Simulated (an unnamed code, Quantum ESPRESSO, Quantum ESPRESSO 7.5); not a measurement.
# honeycomb InP, 1 layer in a field-effect set-up

How rigid are the bands of honeycomb InP, 1 layer under field-effect doping?

Main program and level: Quantum ESPRESSO 7.5; plane-wave DFT, LDA, GBRV ultrasoft pseudopotentials (geometry by the unnamed code with PAW datasets; geometry under PBE).

## 1. The structure

The cell holds 2 atoms: 1 P and 1 In. Its edges and angles: a = 4.250 Å, b = 4.250 Å, c = 22.500 Å, α = 90.0°, β = 90.0°, γ = 120.0°. It derives from InP. Vacuum lies along c.

This sheet is a model structure: its symmetry is held, and its stability is not tested here.

## 2. Geometry from the unnamed code

The geometry comes first, from a plane-wave PAW code, so that the later runs on this slab share one structure.

input.yaml

```yaml
crystal:
  lattice:
    - [4.25, 0.0, 0.0]
    - [-2.125, 3.6806079661, 0.0]
    - [0.0, 0.0, 22.5]
  atoms:
    - { symbol: P, position: [0.6666666667, 0.3333333333, 0.4888888889] }
    - { symbol: In, position: [0.3333333333, 0.6666666667, 0.5111111111] }
kpoints:
  mp_grid: { grid: [6, 6, 1] }
hamiltonian:
  xc: pbe
scf:
  occupations: { method: fermi_dirac, width: 0.05 }
  convergence: { dr2_threshold: 1.0e-08 }
efield:
  axis: 3
  dipole_correction: true
  ramp_position: 0.97
  ramp_width: 0.04
relax:
  f_tol: 0.01
  cell: { fix: [c, alpha, beta] }
output:
  write_potential: true
  write_density: true
  volumetric_format: npy
```

The run is started by

```bash
$ dft run input.yaml --threads 4 --pin off --max-ram 8192MiB --backend cpu --events-out ev --progress --plain --runs-dir out
```

Numbers of over 12 decimals in the logs are rounded to 6 here.

The log of the run:

```text
Warning: relax.cell: scf.convergence.dr2_threshold = 1e-8 eV is looser than the 2e-10 eV advised for a relaxation that steers and ends on the stress (1e-10 eV for each atom of the cell: 2). What an SCF threshold leaves in a stress goes as its square root, and in the free energy as the threshold itself, and one threshold admits the most on a small cell: [figures from the program's tests cut] Set scf.convergence.dr2_threshold to 2e-10 eV or tighter. The threshold is an SCF's pass mark: one that does not reach it within its budget of iterations ends unconverged, or closes short of it on a stop that the run arms, and scf.convergence.dr2_threshold's page says what that costs each kind of run
Engine: dft, aarch64-unknown-linux-gnu
Pseudopotentials: kind: paw
Pseudopotential: P, paw, valence charge 5, recommended cutoff 420 eV (normal), P.paw
Pseudopotential: In, paw, valence charge 13, recommended cutoff 420 eV (normal), In.paw
Functional definition: PBE
  parameter kappa = 0.804
  parameter beta = 0.066725
  exchange = pbe_x(kappa = kappa, mu = beta*pi^2/3)
  correlation = pbe_c(beta = beta)
Crystal: 2 atoms, lattice volume = 351.958 Å³
Basis set: ecut = 420 eV, 6861 PW (Γ), exchange–correlation on 60×60×320 points (8 copies of the dense FFT grid, shifted against one another)
Bands: 13, of which v1, the nominal top of the filled ones, is band 9 counted from 1 (8 counted from 0)
Symmetry: 6 space group operations
Space group: P3m1 (ITA 156), of the structure as read, at distance tolerance 7.1e-5 Å
k-points: 7 of 36 (time reversal used)
Non-local potential: P, projectors of the file, l = 0: 2, l = 1: 2, l = 2: 2
Non-local potential: In, projectors of the file, l = 0: 2, l = 1: 2, l = 2: 2, l = 3: 2
PAW form: soft (Blöchl's): semilocal exchange-correlation on the pseudo side does not see the compensation charge
PAW one-centre angular grid: P, 110 points (default); XC on 64 Gauss nodes
PAW one-centre angular grid: In, 590 points (default); XC on 64 Gauss nodes
Initial density: superposition of atomic densities (neutral atoms: chi_scale 0, normalization atom), corrected by the library's trained network
Initial wavefunctions: pseudopotential atomic-orbital guess
Functional: x = pbe(κ = 0.804, μ = 0.219515), c = pbe(β = 0.066725)
SCF iter   1: F=—  HF=-6353.123252 eV  |F-HF|=—  |Δ(HF+E_count)|=         —  Δρ=1.59e-3  dr2=1.49e-2  ethr=1.77e-3  p=0.076 e·Å  D=3.93e-2 V/Å  ΔV_dip=-0.88 eV  dr2_dipole=4.06e-5  V_vac-E_F(+/−)=4.22/5.11 eV  ⟨swp⟩=8.1  Hψ=694  notcnv=0
efield: sawtooth ramp at fractional position 0.9700 (set: `efield.ramp_position`, or a place that a band, a saddle search or an elastic batch's reference lends), width 0.0400; the density the first Hamiltonian is built on has a dipole p = 0.076 e·Å; the dipole correction subtracts the counter field D = 3.93e-2 V/Å, which shifts the + side's vacuum level by -0.88 eV against the − side's; the planar-averaged density in the ramp window peaks in size at 1.0e-7 e/Å³
preconditioner: auto → none  [insulator: Δε(μ)=0.883 eV  Ē_g=13.775 eV  σ=0.050 eV  W_gap=1.00  n_scr=10 (ndim 8)  ℏωp=8.4 eV  f_vac=0.775  D(μ)=0.00/eV (n_scr^D=0)  ε∞_Penn≈1.4]
SCF iter   2: F=—  HF=-6353.123913 eV  |F-HF|=—  |Δ(HF+E_count)|=   6.61e-4  Δρ=5.59e-4  dr2=1.49e-3  ethr=8.30e-5  p=0.083 e·Å  D=4.25e-2 V/Å  ΔV_dip=-0.96 eV  dr2_dipole=4.59e-6  V_vac-E_F(+/−)=4.20/5.16 eV  ⟨swp⟩=3.0  Hψ=243  notcnv=0
SCF iter   3: F=—  HF=-6353.124856 eV  |F-HF|=—  |Δ(HF+E_count)|=   9.43e-4  Δρ=2.49e-4  dr2=3.85e-4  ethr=8.26e-6  p=0.085 e·Å  D=4.37e-2 V/Å  ΔV_dip=-0.98 eV  dr2_dipole=5.29e-6  V_vac-E_F(+/−)=4.17/5.15 eV  ⟨swp⟩=3.1  Hψ=198  notcnv=0
SCF iter   4: F=—  HF=-6353.125245 eV  |F-HF|=—  |Δ(HF+E_count)|=   3.89e-4  Δρ=1.58e-4  dr2=4.44e-4  ethr=2.14e-6  p=0.082 e·Å  D=4.22e-2 V/Å  ΔV_dip=-0.95 eV  dr2_dipole=6.00e-5  V_vac-E_F(+/−)=4.19/5.14 eV  ⟨swp⟩=3.3  Hψ=200  notcnv=0
SCF iter   5: F=—  HF=-6353.125186 eV  |F-HF|=—  |Δ(HF+E_count)|=   5.85e-5  Δρ=4.73e-5  dr2=2.34e-5  ethr=2.14e-6  p=0.086 e·Å  D=4.42e-2 V/Å  ΔV_dip=-0.99 eV  dr2_dipole=2.51e-6  V_vac-E_F(+/−)=4.16/5.16 eV  ⟨swp⟩=3.0  Hψ=157  notcnv=0
SCF iter   6: F=—  HF=-6353.125195 eV  |F-HF|=—  |Δ(HF+E_count)|=   9.16e-6  Δρ=1.50e-5  dr2=6.95e-7  ethr=1.30e-7  p=0.085 e·Å  D=4.39e-2 V/Å  ΔV_dip=-0.99 eV  dr2_dipole=1.15e-8  V_vac-E_F(+/−)=4.17/5.15 eV  ⟨swp⟩=2.4  Hψ=133  notcnv=0
SCF iter   7: F=—  HF=-6353.125137 eV  |F-HF|=—  |Δ(HF+E_count)|=   5.88e-5  Δρ=3.27e-6  dr2=5.56e-8  ethr=3.86e-9  p=0.085 e·Å  D=4.39e-2 V/Å  ΔV_dip=-0.99 eV  dr2_dipole=3.46e-9  V_vac-E_F(+/−)=4.17/5.15 eV  ⟨swp⟩=2.4  Hψ=149  notcnv=0
SCF iter   8: F=-6353.125137 eV  HF=-6353.125137 eV  |F-HF|=8.81e-9  |Δ(HF+E_count)|=   4.35e-8  Δρ=6.88e-7  dr2=1.38e-9  ethr=5.56e-11  p=0.085 e·Å  D=4.39e-2 V/Å  ΔV_dip=-0.99 eV  dr2_dipole=3.05e-12  V_vac-E_F(+/−)=4.17/5.15 eV  ⟨swp⟩=9.9  Hψ=568  notcnv=0
SCF 1 converged in 8 iterations: F = -6353.125137 eV  dr2 = 1.38e-9
  greatest PAW one-centre occupation: 0.982 electrons in one spin orbital (limit 2), on the In atom at site 1 (counted from 0), in its partial waves of l = 2
relax step   1: F+E_penalty+E_count = -6353.12513657 eV  Δ(F+E_penalty+E_count) = +0.000e0 eV  max|allowed force component| = 3.930e-2 eV/Å  Δτ_max = 0.0000 Å  P = -0.153 GPa  Ω = 351.958 Å³  fix = [c, alpha, beta]  reactions: c -0.009 GPa  (8 SCF iters, accepted)
Crystal: 2 atoms, lattice volume = 348.511 Å³
Basis set: ecut = 420 eV, 6753 PW (Γ), exchange–correlation on 60×60×320 points (8 copies of the dense FFT grid, shifted against one another)
Initial density: handed on by an earlier stage of this run
Initial wavefunctions: those handed on with the density
iter 1 solved again at ethr=3.40e-6 eV; its pass at ethr=3.10e-3 eV (dr2=6.13e-4 eV) is discarded
SCF iter   1: F=—  HF=-6353.128703 eV  |F-HF|=—  |Δ(HF+E_count)|=         —  Δρ=2.75e-4  dr2=6.74e-4  ethr=3.40e-6  p=0.085 e·Å  D=4.39e-2 V/Å  ΔV_dip=-0.99 eV  dr2_dipole=1.30e-5  V_vac-E_F(+/−)=4.16/5.15 eV  ⟨swp⟩=2.4  Hψ=690  notcnv=0
efield: sawtooth ramp at fractional position 0.9700 (set: `efield.ramp_position`, or a place that a band, a saddle search or an elastic batch's reference lends), width 0.0400; the density the first Hamiltonian is built on has a dipole p = 0.085 e·Å; the dipole correction subtracts the counter field D = 4.39e-2 V/Å, which shifts the + side's vacuum level by -0.99 eV against the − side's; the planar-averaged density in the ramp window peaks in size at 1.1e-7 e/Å³
[...]
preconditioner: auto → none  [insulator: Δε(μ)=1.055 eV  Ē_g=13.827 eV  σ=0.050 eV  W_gap=1.00  n_scr=10 (ndim 8)  ℏωp=8.5 eV  f_vac=0.773  D(μ)=0.00/eV (n_scr^D=0)  ε∞_Penn≈1.4]
SCF iter   2: F=—  HF=-6353.128885 eV  |F-HF|=—  |Δ(HF+E_count)|=   2.08e-5  Δρ=7.49e-5  dr2=7.60e-5  ethr=6.71e-7  p=0.086 e·Å  D=4.50e-2 V/Å  ΔV_dip=-1.01 eV  dr2_dipole=8.84e-6  V_vac-E_F(+/−)=4.10/5.11 eV  ⟨swp⟩=3.0  Hψ=167  notcnv=0
SCF iter   3: F=—  HF=-6353.128873 eV  |F-HF|=—  |Δ(HF+E_count)|=   1.25e-5  Δρ=3.18e-5  dr2=1.27e-5  ethr=4.22e-7  p=0.085 e·Å  D=4.41e-2 V/Å  ΔV_dip=-0.99 eV  dr2_dipole=1.52e-6  V_vac-E_F(+/−)=4.11/5.10 eV  ⟨swp⟩=3.0  Hψ=154  notcnv=0
SCF iter   4: F=—  HF=-6353.128871 eV  |F-HF|=—  |Δ(HF+E_count)|=   2.16e-6  Δρ=1.53e-5  dr2=7.22e-7  ethr=7.04e-8  p=0.085 e·Å  D=4.43e-2 V/Å  ΔV_dip=-1.00 eV  dr2_dipole=1.66e-8  V_vac-E_F(+/−)=4.11/5.10 eV  ⟨swp⟩=2.1  Hψ=112  notcnv=0
SCF iter   5: F=—  HF=-6353.128814 eV  |F-HF|=—  |Δ(HF+E_count)|=   5.66e-5  Δρ=4.44e-6  dr2=6.84e-8  ethr=4.01e-9  p=0.085 e·Å  D=4.44e-2 V/Å  ΔV_dip=-1.00 eV  dr2_dipole=3.85e-9  V_vac-E_F(+/−)=4.11/5.10 eV  ⟨swp⟩=2.0  Hψ=115  notcnv=0
SCF iter   6: F=-6353.128814 eV  HF=-6353.128814 eV  |F-HF|=1.67e-9  |Δ(HF+E_count)|=   2.26e-8  Δρ=6.84e-7  dr2=1.13e-9  ethr=5.56e-11  p=0.085 e·Å  D=4.44e-2 V/Å  ΔV_dip=-1.00 eV  dr2_dipole=2.85e-12  V_vac-E_F(+/−)=4.11/5.10 eV  ⟨swp⟩=8.6  Hψ=688  notcnv=0
SCF 3 converged in 6 iterations: F = -6353.128814 eV  dr2 = 1.13e-9
relax step   3: F+E_penalty+E_count = -6353.12881394 eV  Δ(F+E_penalty+E_count) = -3.570e-4 eV  max|allowed force component| = 4.526e-5 eV/Å  Δτ_max = 0.0009 Å  P = +0.002 GPa  Ω = 347.065 Å³  energy of the carried Pulay correction = +1.595e-4 eV  fix = [c, alpha, beta]  reactions: c +0.000 GPa  (6 SCF iters, accepted)
Initial wavefunctions: pseudopotential atomic-orbital guess (no wavefunctions were taken with the density)
iter 1 solved again at ethr=3.04e-7 eV; its pass at ethr=3.10e-3 eV (dr2=5.47e-5 eV) is discarded
SCF iter   1: F=—  HF=-6353.128705 eV  |F-HF|=—  |Δ(HF+E_count)|=         —  Δρ=8.72e-6  dr2=4.75e-8  ethr=3.04e-7  p=0.085 e·Å  D=4.44e-2 V/Å  ΔV_dip=-1.00 eV  dr2_dipole=1.17e-11  V_vac-E_F(+/−)=4.11/5.10 eV  ⟨swp⟩=4.0  Hψ=976  notcnv=0
efield: sawtooth ramp at fractional position 0.9700 (set: `efield.ramp_position`, or a place that a band, a saddle search or an elastic batch's reference lends), width 0.0400; the density the first Hamiltonian is built on has a dipole p = 0.085 e·Å; the dipole correction subtracts the counter field D = 4.44e-2 V/Å, which shifts the + side's vacuum level by -1.00 eV against the − side's; the planar-averaged density in the ramp window peaks in size at 1.1e-7 e/Å³
eigensolver tolerance schedule: the retry pair's looser diagonalisation over-reported the residual by 1150.89 of it (diagonalisation noise at 0.13 of the residual, at the tolerance the schedule requests for it); recorded, not acted on — ethr = c·dr2/N_el stays at c = 1.0e-1
preconditioner: auto → none  [insulator: Δε(μ)=1.055 eV  Ē_g=13.825 eV  σ=0.050 eV  W_gap=1.00  n_scr=10 (ndim 8)  ℏωp=8.5 eV  f_vac=0.774  D(μ)=0.00/eV (n_scr^D=0)  ε∞_Penn≈1.4]
SCF iter   2: F=—  HF=-6353.128647 eV  |F-HF|=—  |Δ(HF+E_count)|=   5.71e-5  Δρ=3.96e-6  dr2=9.29e-9  ethr=5.56e-11  p=0.085 e·Å  D=4.44e-2 V/Å  ΔV_dip=-1.00 eV  dr2_dipole=2.84e-11  V_vac-E_F(+/−)=4.11/5.10 eV  ⟨swp⟩=13.4  Hψ=921  notcnv=0
SCF iter   3: F=-6353.128647 eV  HF=-6353.128647 eV  |F-HF|=3.64e-9  |Δ(HF+E_count)|=   1.67e-8  Δρ=8.26e-7  dr2=4.48e-9  ethr=5.16e-11  p=0.085 e·Å  D=4.44e-2 V/Å  ΔV_dip=-1.00 eV  dr2_dipole=5.66e-10  V_vac-E_F(+/−)=4.11/5.10 eV  ⟨swp⟩=6.6  Hψ=552  notcnv=0
SCF 4 converged in 3 iterations: F = -6353.128647 eV  dr2 = 4.48e-9
relax step   4: F+E_penalty+E_count = -6353.12864744 eV  Δ(F+E_penalty+E_count) = +1.665e-4 eV  max|allowed force component| = 8.671e-6 eV/Å  Δτ_max = 0.0000 Å  P = +0.002 GPa  Ω = 347.065 Å³  fix = [c, alpha, beta]  reactions: c -0.000 GPa  stress off target by 2.96e-3 GPa on what of the cell is left free  SCF on the basis re-selected at this cell (its energy is not comparable with the rows above)  (3 SCF iters)
basis re-selected at this cell: Δ(F+E_penalty+E_count) = +1.665e-4 eV, ΔP = -0.000 GPa vs the last step (what re-selecting the basis moved, of the pressure what is left beyond the Pulay correction that the steps carried, after the strain that the cell walked since its last selection, with what the two solves' SCF thresholds leave and, on support functions, any second-order correction that the steps lacked; it is no m [...]
WARN: The output density's exchange-correlation potential varies sharply where the density is thin. Do not read a vacuum level from v_tot or v_xc, or from such a field of the output density. On a cell that repeats whose density bears no net charge and no dipole along the vacuum's axis use v_es (v_loc + v_h of the components); under efield.dipole_correction with no amplitude use v_es + v_field, which holds any externa [...]
SCF converged after 3 iterations
Free energy (F): -6353.128647 eV
Harris-Foulkes:  -6353.128647 eV  (|F-HF|=3.64e-9)
Internal energy: -6353.128645 eV  (E = F + TS)
E sigma→0 (E₀):  -6353.128646 eV
Entropy (-TS):   -0.000002 eV (-0.001 meV/atom)
Fermi energy:    -2.905041 eV
Dipole field:    D = 0.044356 V/Å  (p = 0.085076 e·Å, saw-weighted, corrected)
Work function:   Φ+ = 4.1054 eV   Φ− = 5.1035 eV
Levels:          The Fermi level and band energies are counted from a zero that moves with the ramp; work functions are not
--- Per-component energies (eV) ---
  E_band       = -232.559285
  E_kinetic    = 310.685663
  E_local      = -7247.639432  (includes V_loc(G=0)·N_el)
  E_nonlocal   = 400.989181
  E_hartree    = 3386.134134
  E_xc         = -275.256778
  E_vxc        = -157.885152  (∫ρ·V_xc dr)
  E_paw        = -4724.145736  (= ΣΔE_a)
  E_vpaw       = -310.713597  (= ΣTr[D̂ρ^β])
  E_aug_tail   = 0.000029  (compensation charges beyond the density's cutoff)
  E_efield     = 0.001887  (sawtooth field / dipole correction)
  E_vefield    = -0.264088  (∫n·V_field dr)
  E_ewald      = 1796.102406
  E_smearing   = -0.000002  (= −TS)
  E_closure    = -0.000000  (closes the sum)
  Σ components = -6353.128647   (vs F -6353.128647, Δ=0.00e0)
--- Forces (eV/Å), atoms counted from 1 ---
  atom   1  P      0.00000000     0.00000000     0.00002450
  atom   2  In    -0.00000000    -0.00000000     0.00000715
  max |Σ_I F_I| component: 3.16e-5 eV/Å
--- Stress (GPa, compression-positive) ---
        0.002963       0.000000      -0.000000
        0.000000       0.002963      -0.000000
       -0.000000      -0.000000      -0.000017
  P = ⅓ Tr σ = 0.0020 GPa (0.020 kbar)
--- Band table (eV; the first three rows and the last of 7) ---
  k-point 0: bands = [... 5 lower, -13.5107, -5.4019, -3.6546, -3.6546, -2.3956, 0.0853, 1.4291, 1.4990]
  k-point 1: bands = [... 5 lower, -13.2807, -5.8358, -4.7391, -4.0571, -1.2062, 0.2503, 1.3475, 1.7224]
  k-point 2: bands = [... 5 lower, -12.6801, -7.6605, -4.6813, -4.2717, -1.1229, -0.2303, 1.8711, 2.6418]
  k-point 6: bands = [... 5 lower, -11.9997, -8.5870, -6.2962, -3.4505, -1.3101, 1.9584, 1.9615, 3.3162]
--- Relaxed structure (3 steps of the walk, 3 accepted, 1 SCFs on fresh bases) ---
  F+E_penalty+E_count = -6353.12864744 eV   max|allowed force component| = 8.671e-6 eV/Å   (the final SCF, on the basis selected at the relaxed cell)
  cell:  # Å, volume = 347.0646 Å³
    - [4.220351, 0.0, 0]
    - [-2.110176, 3.654931, 0]
    - [0, 0, 22.5]
  atoms:
    - { symbol: P, position: [0.666667, 0.333333, 0.488951] }
    - { symbol: In, position: [0.333333, 0.666667, 0.511049] }
```

The job ended after 3.3 s (4 threads of Arm Neoverse V2, shared host; peak memory 0.53 GiB).

Step by step:

```
step  energy less that of the first step (eV)  largest force component (eV/Å)  pressure (GPa)  volume (Å³)
   1                                   0.0000                          0.0393           -0.15       351.96
   2                                  -0.0033                          0.0137           -0.05       348.51
   3                                  -0.0037                          0.0000            0.00       347.06
  4*                                  -0.0035                          0.0000            0.00       347.06
```

Relaxation steps marked * repeat the geometry before them on a plane-wave basis chosen anew for their cell, so energy and pressure can jump there.

```csv
cell as run,before,after,change
a (Å),4.250,4.220,-0.7 %
b (Å),4.250,4.220,-0.7 %
```

The relaxed structure:

```
P In
1.0
     4.22035    0.00000    0.00000
    -2.11018    3.65493    0.00000
     0.00000    0.00000   22.50000
P In
1 1
Cartesian
  2.1102 1.2183 11.0014
  0.0000 2.4366 11.4986
```

Numbers from this step:

```
free energy                                                      : -6353.1286 eV
Fermi energy                                                     : -2.905 eV
gap by band count                                                : 1.055 eV
symmetry operations                                              : 6
dipole along the normal                                          : 0.08508 e·Å
vacuum level at the upper face over a Fermi level inside the gap : 4.105 eV
vacuum level at the lower face over a Fermi level inside the gap : 5.103 eV
```

(Continued in part 2 of 8.)

[Logs are printed without paths, hosts, clocks, repeated set-up lines and the standing remarks that a program may print on its own settings, such as how far it seeks lower states.]

[Hosts, paths, dates, database ids (printed as entryN), source tags and the programs' standing remarks are cut or masked in the printed files.]

[Maps of the electrostatic potential energy from the unnamed code leave out the sawtooth potential of an applied field or a dipole correction, so their vacuum need not be flat; planar profiles and work functions include it.]
